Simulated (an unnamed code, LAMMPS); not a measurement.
# Glassy 45P2O5-55ZnO (mol %) (85 atoms): cheaper and dearer calculations compared, part 2 of 3

One fixed geometry of glassy 45P2O5-55ZnO (mol %) (85 atoms) is solved on a ladder of settings. A setting counts as converged where the r.m.s. difference of forces stays under 1 % of the r.m.s. force.

unnamed code; Kohn-Sham DFT, PBE, PAW (set soft_2), plane waves.

The cell: 18 P, 11 Zn and 56 O. The quench rate of 500 K/ps is many orders above laboratory rates. The network of bonds at the start is that of the classical potential that made the cell. The Brillouin zone is sampled at Γ only, in a cell whose shortest periodic width is 11 Å.

So far. Step 4 (Support functions low): Forces differ from the reference by 1.4 meV/Å r.m.s., 0.12 % of their size, well within a tolerance of 1 %; the energy by -5.9 meV/atom. It took 48 s and 15 cycles; the reference's time can't be set against it, since the two runs asked for unlike analyses.

## 5. Functional RPBE

This functional strengthens the gradient correction of exchange, which tends to weaken binding against PBE.

This step: Kohn-Sham DFT, RPBE, PAW (set soft_2), plane waves (unnamed code).

input.yaml reads:

```yaml
crystal:
  lattice:
    - [10.56003, 0.0, 0.0]
    - [0.0, 10.56003, 0.0]
    - [0.0, 0.0, 10.56003]
  atoms:
    [... the 85 atom lines of step 3 ...]
kpoints:
  mp_grid: { grid: [1, 1, 1] }
hamiltonian:
  xc: rpbe
scf:
  occupations: { method: gaussian, width: 0.05 }
output:
  forces: true
  stress: true
  populations: true
  dos:
    method: { smearing: { sigma: 0.08 } }
    de: 0.1
    projected: { site_lists: { O: [O], P: [P], Zn: [Zn] } }
  eigenvalues: true
```

On the command line:

```console
$ dft run input.yaml --threads 8 --pin off --max-ram 15872MiB --backend cpu --events-out ev --progress --plain --runs-dir out
```

Numbers of over 12 decimals in the logs are rounded to 6 here.

The program printed:

```text
[...]
Crystal: 85 atoms, lattice volume = 1177.594 Å³
Basis set: ecut = 420 eV, 22983 PW (Γ), exchange–correlation on 144×144×144 points (8 copies of the dense FFT grid, shifted against one another)
Bands: 364, of which v1, the nominal top of the filled ones, is band 279 counted from 1 (278 counted from 0)
Symmetry: 1 space group operations
[...]
k-points: 1
[...]
SCF iter   1: F=—  HF=-82118.775683 eV  |F-HF|=—  |Δ(HF+E_count)|=         —  Δρ=6.32e-3  dr2=6.03e-1  ethr=1.77e-3  ⟨swp⟩=6.0  Hψ=1787  notcnv=0  defer=73
[...]
SCF iter  10: F=—  HF=-82118.610933 eV  |F-HF|=—  |Δ(HF+E_count)|=   8.83e-8  Δρ=3.07e-6  dr2=1.10e-7  ethr=1.36e-10  ⟨swp⟩=3.0  Hψ=550  notcnv=0  defer=78
SCF iter  11: F=-82118.610933 eV  HF=-82118.610933 eV  |F-HF|=3.53e-8  |Δ(HF+E_count)|=   2.00e-8  Δρ=1.65e-6  dr2=2.92e-8  ethr=1.79e-11  ⟨swp⟩=22.0  Hψ=2381  notcnv=0
SCF 1 converged in 11 iterations: F = -82118.610933 eV  dr2 = 2.92e-8
[...]
SCF converged after 11 iterations
Free energy (F): -82118.610933 eV
[...]
Internal energy: -82118.610933 eV  (E = F + TS)
E sigma→0 (E₀):  -82118.610933 eV
Fermi energy:    5.259455 eV
[...]
Σ components = -82118.610933   (vs F -82118.610933, Δ=0.00e0)
--- Forces (eV/Å), atoms counted from 1 ---
  atom   1  P      1.39303016     2.69352768     2.29180654
  atom   2  P     -3.72995641     3.26151784    -0.07972399
  atom   3  P      2.27202740     2.67057987    -0.24922905
  atom   4  P     -1.05066770     0.66457671    -0.53280467
[...]
atom  85  O      1.00409364     0.28583751     0.17630133
  max |Σ_I F_I| component: 4.56e-5 eV/Å
--- Stress (GPa, compression-positive) ---
        7.322439       0.214431       0.317954
        0.214428       5.990128      -1.226569
        0.317951      -1.226571       4.592166
  P = ⅓ Tr σ = 5.9682 GPa (59.682 kbar)
--- Band table (eV) ---
[...]
--- Löwdin populations: 85 sites ---
  site symbol       q [e]
     0      P      2.7802
     1      P      2.7276
     2      P      2.7361
[...]
84      O      6.8970
  spilling = 0.014838 (of n_electrons = 558.000000)
```

Wall time 3.9 s (8 threads of AMD EPYC 9R45, shared host); peak memory 1.6 GiB.

Forces differ from the reference by 63 meV/Å r.m.s., 5.5 % of their size; the pressure by +3.3 GPa and the gap by +0.046 eV.

## 6. Cutoff 200 eV

The basis is cut, and this run measures the price in accuracy. It goes from 420 to 200 eV.

This step: Kohn-Sham DFT, PBE, PAW (set soft_2), plane waves (unnamed code).

Changes to input.yaml since step 5:

```diff
@@ -10,3 +10,3 @@
 hamiltonian:
-  xc: rpbe
+  xc: pbe
 scf:
@@ -22 +22,3 @@
   eigenvalues: true
+basis:
+  ecutwfc: "200 eV"
```

The program printed:

```text
Warning: basis.ecutwfc = 200 eV is below the records' recommended 420 eV, and the density's cutoff is lower with it unless basis.ecutrho_ratio is high enough to keep the records' density cutoff: compare with a run at a higher cutoff
[...]
Crystal: 85 atoms, lattice volume = 1177.594 Å³
Basis set: ecut = 200 eV, 7521 PW (Γ), exchange–correlation on 100×100×100 points (8 copies of the dense FFT grid, shifted against one another)
Bands: 364, of which v1, the nominal top of the filled ones, is band 279 counted from 1 (278 counted from 0)
Symmetry: 1 space group operations
[...]
k-points: 1
[...]
SCF iter   1: F=—  HF=-81478.888086 eV  |F-HF|=—  |Δ(HF+E_count)|=         —  Δρ=1.41e-1  dr2=9.16e1  ethr=1.77e-3  ⟨swp⟩=7.0  Hψ=1675  notcnv=0  defer=63
[...]
SCF iter  11: F=-81431.486064 eV  HF=-81431.486064 eV  |F-HF|=1.10e-8  |Δ(HF+E_count)|=   7.75e-8  Δρ=1.74e-6  dr2=2.81e-8  ethr=1.79e-11  ⟨swp⟩=18.0  Hψ=2356  notcnv=0
SCF 1 converged in 11 iterations: F = -81431.486064 eV  dr2 = 2.81e-8
[...]
SCF converged after 11 iterations
Free energy (F): -81431.486064 eV
[...]
Internal energy: -81431.486064 eV  (E = F + TS)
E sigma→0 (E₀):  -81431.486064 eV
Fermi energy:    4.959214 eV
[...]
--- Forces (eV/Å), atoms counted from 1 ---
  atom   1  P      1.66372245     3.08396203     3.33215659
  atom   2  P     -3.86984645     4.07044308    -0.08148621
  atom   3  P      3.10618791     2.77866489    -0.49115343
  atom   4  P     -1.15124203     1.03280903    -1.13358970
  atom   5  P      2.84129361    -0.51085127    -0.62589037
  atom   6  P     -2.25759007    -0.66484022     1.96869933
  atom   7  P     -0.89974163    -0.45801317     1.54819192
  atom   8  P     -2.48603010    -2.52690809    -1.76439203
  atom   9  P     -0.88749920     0.55432423    -2.18643428
  atom  10  P     -0.23184640    -1.53808676     1.01582599
  atom  11  P     -0.19329003    -3.19433186    -2.39725759
  atom  12  P      2.81230550    -4.94750621    -1.39602067
  atom  13  P      2.04697349    -2.14727292     1.02723730
  atom  14  P     -0.22423305     0.03572328     1.11731848
[...]
atom  84  O     -0.19267119     0.15439222    -0.70965571
  atom  85  O      1.55700290     1.86240507    -0.04054007
  max |Σ_I F_I| component: 2.82e-3 eV/Å
--- Stress (GPa, compression-positive) ---
        4.422389      -0.149606       0.262976
       -0.149609       3.034904      -0.732924
        0.262974      -0.732925       1.945697
  P = ⅓ Tr σ = 3.1343 GPa (31.343 kbar)
--- Band table (eV) ---
[...]
--- Löwdin populations: 85 sites ---
  site symbol       q [e]
     0      P      2.7232
     1      P      2.6723
     2      P      2.6777
[...]
84      O      6.9319
  spilling = 0.013128 (of n_electrons = 558.000000)
```

It took 2.1 s on 8 threads; peak memory 0.79 GiB.

The program notes that the cutoff lies under the one recommended for these potentials.

Forces differ from the reference by 645 meV/Å r.m.s., 56 % of their size, far over a tolerance of 1 %; the energy by +5531 meV/atom, the pressure by +0.47 GPa and the gap by -0.29 eV. The setting is coarser than the default on purpose.

## 7. JTH PAW set (1380 eV)

The potentials are swapped, which tests an error that a higher cutoff doesn't remove. Both sets freeze the same number of core electrons. Besides, the cutoff goes from 420 to 1380 eV.

This step: Kohn-Sham DFT, PBE, PAW (jth set), plane waves (unnamed code).

input.yaml, the sections that differ from step 6:

```yaml
hamiltonian:
  xc: pbe
  pseudopotentials: { kind: paw, source: jth }
output:
  forces: true
  stress: true
  populations: true
  dos:
    method: { smearing: { sigma: 0.1 } }
    de: 0.1
    projected: { site_lists: { O: [O], P: [P], Zn: [Zn] } }
  eigenvalues: true
# crystal, kpoints, scf: as in step 6
# basis: removed
```

The program printed:

```text
Warning: <dir> the checks of this P dataset prove no rule for summing its radial tables, as where they were carried onto another mesh than they were made on, and Gregory's rule is taken, under which a leading mesh point left out moves its sums only by what lay on the interval it spanned. [...]
Warning: <dir> the checks of this Zn dataset prove no rule for summing its radial tables, as where they were carried onto another mesh than they were made on, and Gregory's rule is taken, under which a leading mesh point left out moves its sums only by what lay on the interval it spanned. [...]
Warning: <dir> the checks of this O dataset prove no rule for summing its radial tables, as where they were carried onto another mesh than they were made on, and Gregory's rule is taken, under which a leading mesh point left out moves its sums only by what lay on the interval it spanned. [...]
Zn: the atomic-orbital manifold (DFT+U, Löwdin projections, local orbitals and cRPA, Wannier's trial orbitals, embedding regions) does not hold these wavefunctions of the record as the file stores them: 0S (norm 16.808163, read as unbound), 0P (norm 5.918536, [...]
[...]
Crystal: 85 atoms, lattice volume = 1177.594 Å³
Basis set: ecut = 1380 eV, 137059 PW (Γ), exchange–correlation on 320×320×320 points (8 copies of the dense FFT grid, shifted against one another)
Bands: 364, of which v1, the nominal top of the filled ones, is band 279 counted from 1 (278 counted from 0)
Symmetry: 1 space group operations
[...]
k-points: 1
[...]
SCF iter   1: F=—  HF=-81933.363984 eV  |F-HF|=—  |Δ(HF+E_count)|=         —  Δρ=1.08e-1  dr2=1.49e2  ethr=3.10e-3  ⟨swp⟩=13.0  Hψ=3099  notcnv=0  defer=36
[...]
SCF iter  13: F=—  HF=-81882.551420 eV  |F-HF|=—  |Δ(HF+E_count)|=   3.23e-7  Δρ=3.51e-6  dr2=1.27e-7  ethr=1.79e-11  ⟨swp⟩=30.0  Hψ=4642  notcnv=0
SCF iter  14: F=-81882.551420 eV  HF=-81882.551420 eV  |F-HF|=6.84e-9  |Δ(HF+E_count)|=   4.07e-9  Δρ=9.40e-7  dr2=1.04e-8  ethr=1.79e-11  ⟨swp⟩=8.0  Hψ=1786  notcnv=0
SCF 1 converged in 14 iterations: F = -81882.551420 eV  dr2 = 1.04e-8
[...]
SCF converged after 14 iterations
Free energy (F): -81882.551420 eV
[...]
Internal energy: -81882.551420 eV  (E = F + TS)
E sigma→0 (E₀):  -81882.551420 eV
Fermi energy:    5.253512 eV
[...]
Σ components = -81882.551420   (vs F -81882.551420, Δ=0.00e0)
--- Forces (eV/Å), atoms counted from 1 ---
  atom   1  P      1.31449704     2.57520629     2.11536773
  atom   2  P     -3.60018065     3.10510208    -0.07142537
  atom   3  P      2.15958874     2.64812592    -0.21800670
  atom   4  P     -1.00987364     0.59103017    -0.45267215
[...]
atom  85  O      0.86656018     0.19693428     0.22077814
  max |Σ_I F_I| component: 1.55e-5 eV/Å
--- Stress (GPa, compression-positive) ---
        4.219746       0.274935       0.349063
        0.274935       2.947965      -1.337281
        0.349063      -1.337281       1.477781
  P = ⅓ Tr σ = 2.8818 GPa (28.818 kbar)
--- Band table (eV) ---
[...]
--- Löwdin populations: 85 sites ---
  site symbol       q [e]
     0      P      2.8291
     1      P      2.7784
     2      P      2.7861
[...]
84      O      6.8788
  spilling = 0.014437 (of n_electrons = 558.000000)
```

Wall time 64 s (8 threads); peak memory 9.2 GiB; 7 min of CPU time.

Notices of the run: radial quadrature taken.

Keys that differ from the reference: hamiltonian.pseudopotentials.kind = "paw" and hamiltonian.pseudopotentials.source = "jth".

Forces differ from the reference by 66 meV/Å r.m.s., 5.7 % of their size; the pressure by +0.22 GPa and the gap by -0.030 eV. It took 64 s and 14 cycles; the reference's time can't be set against it, since the two runs asked for unlike analyses.

## 8. The ladder side by side

Each row is set against the plane-wave reference (Kohn-Sham DFT, PBE, PAW (set soft_2), plane waves; r.m.s. force component 1.16 eV/Å). Energies are set beside the reference only for runs with its functional, potentials and electron count. The program adds a Pulay correction for the finite basis to its stress, so pressure follows the cutoff otherwise than in a code without one. Times are for 8 threads of AMD EPYC 9R45, shared host. The reference's time includes grids, which some other runs skip.

| run | Δ force, r.m.s. (meV/Å) | share of r.m.s. force (%) | Δ energy (meV/atom) | Δ pressure (GPa) | Δ gap (eV) | cycles | time | host memory (GiB) |
| --- | --- | --- | --- | --- | --- | --- | --- | --- |
| reference | - | - | - | - | - | 11 | 4.8 s | 1.6 |
| support functions low | 1.38 | 0.119 | -5.88 | 0.0083 | 0.001 | 15 | 48 s | 2.8 |
| functional RPBE | 63.4 | 5.47 | - | 3.31 | 0.0458 | 11 | 3.9 s | 1.6 |
| cutoff 200 eV | 645 | 55.7 | 5531 | 0.474 | -0.295 | 11 | 2.1 s | 0.79 |
| JTH PAW set (1380 eV) | 65.6 | 5.66 | - | 0.222 | -0.0299 | 14 | 64 s | 9.2 |

## 9. What the reference run shows

With the settings judged, the reference run is read for its physics.

Neighbours are counted within 2.02 Å (O-P), 2.48 Å (O-Zn).

Length of the force by element and coordination:

| element | coordination | atoms | mean length of the force (eV/Å) | spread | least | most |
| --- | --- | --- | --- | --- | --- | --- |
| O | all | 56 | 1.53 | 0.807 | 0.360 | 4.03 |
| O | 1 | 4 | 0.785 | 0.104 | 0.664 | 0.924 |
| O | 2 | 41 | 1.44 | 0.692 | 0.360 | 3.27 |
| O | 3 | 11 | 2.13 | 0.970 | 0.759 | 4.03 |
| P | all | 18 | 2.75 | 1.10 | 1.36 | 5.07 |
| P | 4 | 17 | 2.72 | 1.12 | 1.36 | 5.07 |
| P | 5 | 1 | 3.31 | 0 | 3.31 | 3.31 |
| Zn | all | 11 | 1.15 | 0.439 | 0.337 | 2.00 |
| Zn | 4 | 9 | 1.03 | 0.368 | 0.337 | 1.57 |
| Zn | 5 | 2 | 1.69 | 0.317 | 1.37 | 2.00 |

Löwdin charges by element and coordination (they lack the spilled electrons, 0.098 e an atom on average):

| element | coordination | atoms | mean charge (e) | spread | least | most |
| --- | --- | --- | --- | --- | --- | --- |
| O | all | 56 | -0.871 | 0.0944 | -0.997 | -0.703 |
| O | 1 | 4 | -0.888 | 0.027 | -0.912 | -0.843 |
| O | 2 | 41 | -0.846 | 0.0958 | -0.989 | -0.703 |
| O | 3 | 11 | -0.956 | 0.0352 | -0.997 | -0.876 |
| P | all | 18 | 2.24 | 0.0358 | 2.19 | 2.31 |
| P | 4 | 17 | 2.24 | 0.0364 | 2.19 | 2.31 |
| P | 5 | 1 | 2.22 | 0 | 2.22 | 2.22 |
| Zn | all | 11 | 1.52 | 0.0155 | 1.49 | 1.54 |
| Zn | 4 | 9 | 1.52 | 0.0161 | 1.49 | 1.54 |
| Zn | 5 | 2 | 1.51 | 0.009 | 1.50 | 1.52 |

Density of states as counts of states in windows of 1 eV (from the Fermi level), total and the larger projections:

| from (eV) | to (eV) | total | O p | Zn d | P p |
| --- | --- | --- | --- | --- | --- |
| -10 | -9 | 21.8 | 13.5 | 3.2 | 1.9 |
| -9 | -8 | 33.3 | 19.8 | 7.8 | 2.5 |
| -8 | -7 | 65.6 | 28.6 | 32.2 | 2.0 |
| -7 | -6 | 76.0 | 29.3 | 41.6 | 1.7 |
| -6 | -5 | 48.2 | 29.9 | 13.1 | 1.8 |
| -5 | -4 | 56.3 | 44.9 | 6.3 | 2.0 |
| -4 | -3 | 45.4 | 39.5 | 3.0 | 1.1 |
| -3 | -2 | 39.4 | 36.6 | 1.1 | 0.5 |
| -2 | -1 | 16.2 | 15.3 | 0.2 | 0.2 |
| -1 | 0 | 2.3 | 2.2 | 0.0 | 0.0 |
| 0 | 1 | 2.0 | 0.2 | 0.0 | 0.2 |
| 1 | 2 | 3.6 | 0.5 | 0.0 | 0.5 |
| 2 | 3 | 8.7 | 1.1 | 0.0 | 0.9 |
| 3 | 4 | 15.6 | 1.9 | 0.0 | 2.4 |
| 4 | 5 | 15.2 | 2.0 | 0.0 | 4.4 |

Between -26 and -10 eV lie 154 more states.

The levels nearest the highest filled one (over half full), pooled over k-points and spins:

| level less the highest filled one (eV) | occupation |
| --- | --- |
| -0.926 | 2 |
| -0.695 | 2 |
| -0.461 | 2 |
| -0.322 | 2 |
| -0.285 | 2 |
| 0 | 2 |
| 1.55 | 0 |
| 2.40 | 0 |
| 2.74 | 0 |
| 3.01 | 0 |
| 3.26 | 0 |
| 3.45 | 0 |

Valence density in the ac plane at fractional y = 0.299, with atoms of P and Zn and O within 0.2 Å of it. It is the smooth field of the valence electrons, not physical close to the nuclei.

Ten steps, logarithmic in the rise over the least value, from '_' (0 e/Å³) to '@' (21 e/Å³), each cell a mean:
```
__..::::....______________________..::::....________________
..--====::..____________________..::----::..________________
..--====--..______________....::::::::::::::..______________
..--====--::::::::..____..--==++==--..::--==--::..__________
..::::::::--==++++--::..::==**##++--::--==****++::..________
------::::==++####++--::::==****++::::::==**##++--..______..
++**++--::--==****==--::::------::..__..::==++==::........--
####**--....::----::::::::::....__________......::::::..::==
++**==::________....::--==--..________________....::::....--
----::..__________..--++**++--..______________..............
==++--..............--++**++--..______________::----::....::
%%@@##--::--++++--::--====--..______________..--++**++::::==
%%@@##----++####++--::::::::..__________....::==****++--::==
==++--::::++****++--::..::....______..::::::::======--::..::
......__..::----::::------::..____..--------..::--::....____
______________......--==--::..____::--====--::::----::..____
__________________..::----::______..::----::--==++**++--..__
__........__________..::....________........::==**##**--....
....::::....________________________________..--++**++::..__
....::::::..______....________________________..::::::..____
__..::----::......::::..____________________________________
__..::++**==::..::::::..____________________________________
__..::==**==::........______________________________________
__....::--::..______________________....____________________
```
Columns run along a (10.6 Å), rows up along c (10.6 Å). Atoms in or near the plane, at fractional coordinates: P at (0.36, 0.44), P at (0.62, 0.86), P at (0.75, 0.37), Zn at (0.03, 0.49), O at (0.73, 0.77), O at (0.03, 0.68), O at (0.50, 0.79), O at (0.22, 0.46), O at (0.26, 0.75), O at (0.84, 0.26).

Electrostatic potential energy in the ac plane at fractional y = 0.299, with atoms of P and Zn and O within 0.2 Å of it. With pseudopotentials it is smooth inside the atoms' cores, unlike the true potential.

Values in eV, 13 rows by 16 columns, each cell a mean:
```
  7  -1   4   6   8   9   9   8   4  -6  -9   3   8   9   9   9
  3 -18  -9   4   7   8   7   3  -8 -43 -48 -10   7   9   9   9
 -5 -46 -46 -20 -22  -1  -2 -29 -38 -22 -25 -34 -20   7   8   7
-28 -30 -19 -19 -31 -15 -23 -11  -5   5   5 -12  -9   0   3   1
-32 -11   6   7   5  -2 -13   0   7   9   9   8   4  -6  -1  -2
-13  -6   6   8   7  -2 -33  -9   9  10  10   9   7   0   4   0
-37 -26  -3 -28 -17 -30 -33  -1   9  10   9   5  -9 -34  -5 -13
-13  -5   3 -20 -16 -42 -40  -2   9  10   3 -28 -39 -14   5   1
  6   8   9   9   6  -3  -7   6  10   8  -4 -29 -40 -14   5   7
  7   8   9   9   9   7   5   7  10  11  10   6  -8 -39 -10   7
  7   4   3   7   8   8   7   7   9  10  10  11   9   1   7   8
  5 -12 -23  -4   6   7   8   8   9   9  10  10  10  10  10   9
  6  -8 -18  -2   7   9   9   9   8   8   8   9   9  10   9   9
```
Columns run along a (10.6 Å; values clipped at the 3rd and 97th percentile), rows up along c (10.6 Å). Atoms in or near the plane, at fractional coordinates: P at (0.36, 0.44), P at (0.62, 0.86), P at (0.75, 0.37), Zn at (0.03, 0.49), O at (0.73, 0.77), O at (0.03, 0.68), O at (0.50, 0.79), O at (0.22, 0.46), O at (0.26, 0.75), O at (0.84, 0.26).

Mean Löwdin charges: O -0.87, P +2.24, Zn +1.52 e (they miss 1.5 % of the electrons, so they add up to more than the cell's charge).

(Continued in part 3 of 3.)

[Logs are printed without paths, hosts, clocks, repeated set-up lines and the standing remarks that a program may print on its own settings, such as how far it seeks lower states.]

[Hosts, paths, dates, database ids (printed as entryN), source tags and the programs' standing remarks are cut or masked in the printed files.]
